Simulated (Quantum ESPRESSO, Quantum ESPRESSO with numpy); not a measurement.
# KScS2 (invented, CuAu-ordered zincblende type): deformation potentials from strained cells, part 3 of 3

Aim: how do the band edges of KScS2 (invented, CuAu-ordered zincblende type) move and split under small strains? The cell was relaxed beforehand at this level; its volume lies 14.7 % under that of the starting entry.

Quantum ESPRESSO 7.5; DFT PBE, scalar-relativistic, plane waves, GBRV ultrasoft pseudopotentials.

So far. Step 2 (Ground state): At this level the gap is 2.63 eV on the k-mesh of the self-consistent run, which can miss the band edges. Step 3 (Effective masses): The refined gap is 2.633 eV, within a few meV of the value on the ground-state mesh.

## (15) Strained cell: along z, -1 %

Contents of bands.in:

```
 &control
  verbosity = 'high'
    calculation='bands',
    prefix='x',
    outdir='./tmp',
    pseudo_dir='./pseudo',
 /
 &system
  nbnd = 24
    ibrav=0,
    nat=4,
    ntyp=3,
    ecutwfc=40.0,
    ecutrho=240.0,
    occupations='fixed',
 /
 &electrons
  diago_full_acc = .true.
  diago_thr_init = 1.0d-9
    conv_thr=1.0d-10,
    mixing_beta=0.7,
    electron_maxstep=100,
 /
 ATOMIC_SPECIES
 K      39.0983  K.upf
 Sc     44.9559  Sc.upf
 S      32.0600  S.upf
CELL_PARAMETERS angstrom
     4.133675339    0.000000000    0.000000000
     0.000000000    4.133675339    0.000000000
     0.000000000    0.000000000    7.156790054
ATOMIC_POSITIONS crystal
 K      0.000000000   0.000000000   0.000000000
 Sc     0.500000000   0.500000000   0.500000000
 S      0.000000000   0.500000000   0.313345652
 S      0.500000000   0.000000000   0.686654348
K_POINTS crystal
 3
   0.500000000  0.500000000  0.500000000 1
   0.000000000  0.000000000  0.500000000 1
   0.000000000  0.000000000  0.000000000 1
```

On the command line:

```
$ OMP_NUM_THREADS=1 mpirun -n 4 pw.x -nk 4 -in bands.in > bands.out
```

Output:

```text
[banner, memory and clock lines left out]
Program PWSCF v.7.5

     Atomic positions and unit cell read from directory:
     ./tmp/x.save/

     Message from routine setup:
     using ibrav=0 with symmetry is DISCOURAGED, use correct ibrav instead

     Message from routine divide_et_impera:
     suboptimal parallelization: some nodes have no k-points

     G-vector sticks info

     bravais-lattice index     =            0
     lattice parameter (alat)  =       7.8115  a.u.
     unit-cell volume          =     825.2539 (a.u.)^3
     number of atoms/cell      =            4
[...]
k = 0.5000 0.5000 0.2888 (  3520 PWs)   bands (ev):

   -45.5346 -25.9213 -24.2300 -24.1512 -24.1512  -9.6140  -9.6140  -9.3664
    -7.2704  -7.2704   0.7714   1.2907   1.4565   2.2790   2.2790   2.4558
     5.5428   5.5428   6.3316   6.3566   7.1780   9.1137   9.3746   9.3746

          k = 0.0000 0.0000 0.2888 (  3516 PWs)   bands (ev):

[...]
k = 0.0000 0.0000 0.0000 (  3539 PWs)   bands (ev):

[...]
-7.8834  -7.2387   0.9515   1.5919   1.5919   1.7156   2.8972   2.8972
     6.1608   6.3004   6.3631   6.8262   8.0672   8.0672   9.0220   9.1224

     XML data file, pseudopotentials, collected wavefunctions
```

The job ended after 2.5 s (4 MPI ranks of Arm Neoverse V2, shared host; peak memory 0.15 GiB; 9.5 s of CPU time).

From the highest filled level of the list; bands 1 to 16 are filled. Levels at the listed points:

| k1 | k2 | k3 | band 14 (eV) | band 15 (eV) | band 16 (eV) | band 17 (eV) | band 18 (eV) | band 19 (eV) |
| --- | --- | --- | --- | --- | --- | --- | --- | --- |
| 0.5 | 0.5 | 0.5 | -0.6183 | -0.6183 | -0.4414 | 2.646 | 2.646 | 3.434 |
| 0 | 0 | 0.5 | -1.297 | -0.0198 | -0.0198 | 3.135 | 3.405 | 3.741 |
| 0 | 0 | 0 | -1.182 | 0 | 0 | 3.264 | 3.403 | 3.466 |

## (16) Deformation potentials

Levels of different cells share no zero. Differences between bands need none; single edges are taken against the potential at the nuclei and a deep semicore band.

This step: DFT PBE, scalar-relativistic, plane waves, GBRV ultrasoft pseudopotentials (Quantum ESPRESSO with numpy post-processing).

Numbers from this step:

```yaml
modulus_for_uniform_scaling_voigt: 32.4 GPa
conduction_volume_potential: 2.172 eV, from the deepest semicore band
valence_volume_potential: 2.73 eV, from the deepest semicore band
longitudinal_constants: 50.8, 50.8, 55.7 GPa, along x, y and z of the run's Cartesian frame, ions relaxed
effective_acoustic_potentials: 2.26, 3.94 eV, electrons and holes, as the scattering model takes them: the volume part, with a shear part where a uniaxial potential or b and d were obtained; below cubic symmetry the r.m.s. over the strain directions that were run, each counted once
bulk_modulus: 31.4 GPa
volume_deformation_potential_of_the_gap: -0.557 eV, dE_gap/dlnV
pressure_coefficient_of_the_gap: 11.5 meV/GPa
```

Central differences at +-0.01; hydro per unit volume strain; mean over a degenerate set; potential at the nuclei: smooth potential under a Gaussian of 0.2 Å, mean over atoms; neither reference gives absolute potentials. Deformation, by row:

| strain | band | point | kx (Å⁻¹) | ky (Å⁻¹) | kz (Å⁻¹) | dE/d(strain), from the electrostatic potential at the nuclei (eV) | the same from the deepest semicore band (eV) | lowest branch less the mean (eV) | highest branch less the mean (eV) |
| --- | --- | --- | --- | --- | --- | --- | --- | --- | --- |
| hydro | conduction | A | -0.76 | -0.76 | -0.435 | 1.541 | 2.172 | 0 | 0 |
| hydro | conduction | Z | 0 | 0 | -0.435 | 1.023 | 1.654 | - | - |
| hydro | valence | Γ | 0 | 0 | 0 | 2.098 | 2.73 | 0 | 0 |
| xx | conduction | A | -0.76 | -0.76 | -0.435 | 0.793 | 2.002 | -0.528 | 0.528 |
| xx | conduction | Z | 0 | 0 | -0.435 | 0.571 | 1.78 | - | - |
| xx | valence | Γ | 0 | 0 | 0 | 0.991 | 2.199 | -3.536 | 3.536 |
| zz | conduction | A | -0.76 | -0.76 | -0.435 | 3.035 | 2.443 | 0 | 0 |
| zz | conduction | Z | 0 | 0 | -0.435 | 1.985 | 1.393 | - | - |
| zz | valence | Γ | 0 | 0 | 0 | 4.296 | 3.704 | 0 | 0 |

One per cent more volume, by uniform scaling, moves the gap of 2.63 eV by -6 meV.

## (17) Outcome

```
modulus for uniform scaling (Voigt)     : 32.4 GPa
conduction volume potential             : 2.172 eV, from the deepest semicore band
valence volume potential                : 2.73 eV, from the deepest semicore band
longitudinal constants                  : 50.8, 50.8, 55.7 GPa, along x, y and z of the run's Cartesian frame, ions relaxed
effective acoustic potentials           : 2.26, 3.94 eV, electrons and holes, as the scattering model takes them: the volume part, with a shear part where a uniaxial potential or b and d were obtained; below cubic symmetry the r.m.s. over the strain directions that were run, each counted once
bulk modulus                            : 31.4 GPa
volume deformation potential of the gap : -0.557 eV, dE_gap/dlnV
pressure coefficient of the gap         : 11.5 meV/GPa
```

**Reading.** The gap changes by -0.56 eV per unit of uniform volume strain, and by 12 meV per GPa of hydrostatic pressure. Uniform shrinking of the cell opens the gap. Pressure strains the axes unevenly, so the pressure coefficient follows from the strain along each axis and is not the volume potential over the bulk modulus. Differences between bands need no reference. Shifts of a single edge depend on the reference, and neither one used here is absolute. The structure was built on a prototype and is not known to exist; its stability against other structures was not tested. Below cubic symmetry pressure strains the axes unequally, so the pressure coefficient is built from the potentials along the axes and differs from −a/B.

[Launcher and loader lines and one remark on files are left out of these logs.]

[Logs are printed without paths, hosts, clocks, repeated set-up lines and the standing remarks that a program may print on its own settings, such as how far it seeks lower states.]

[Hosts, paths, dates, database ids (printed as entryN), source tags and the programs' standing remarks are cut or masked in the printed files.]
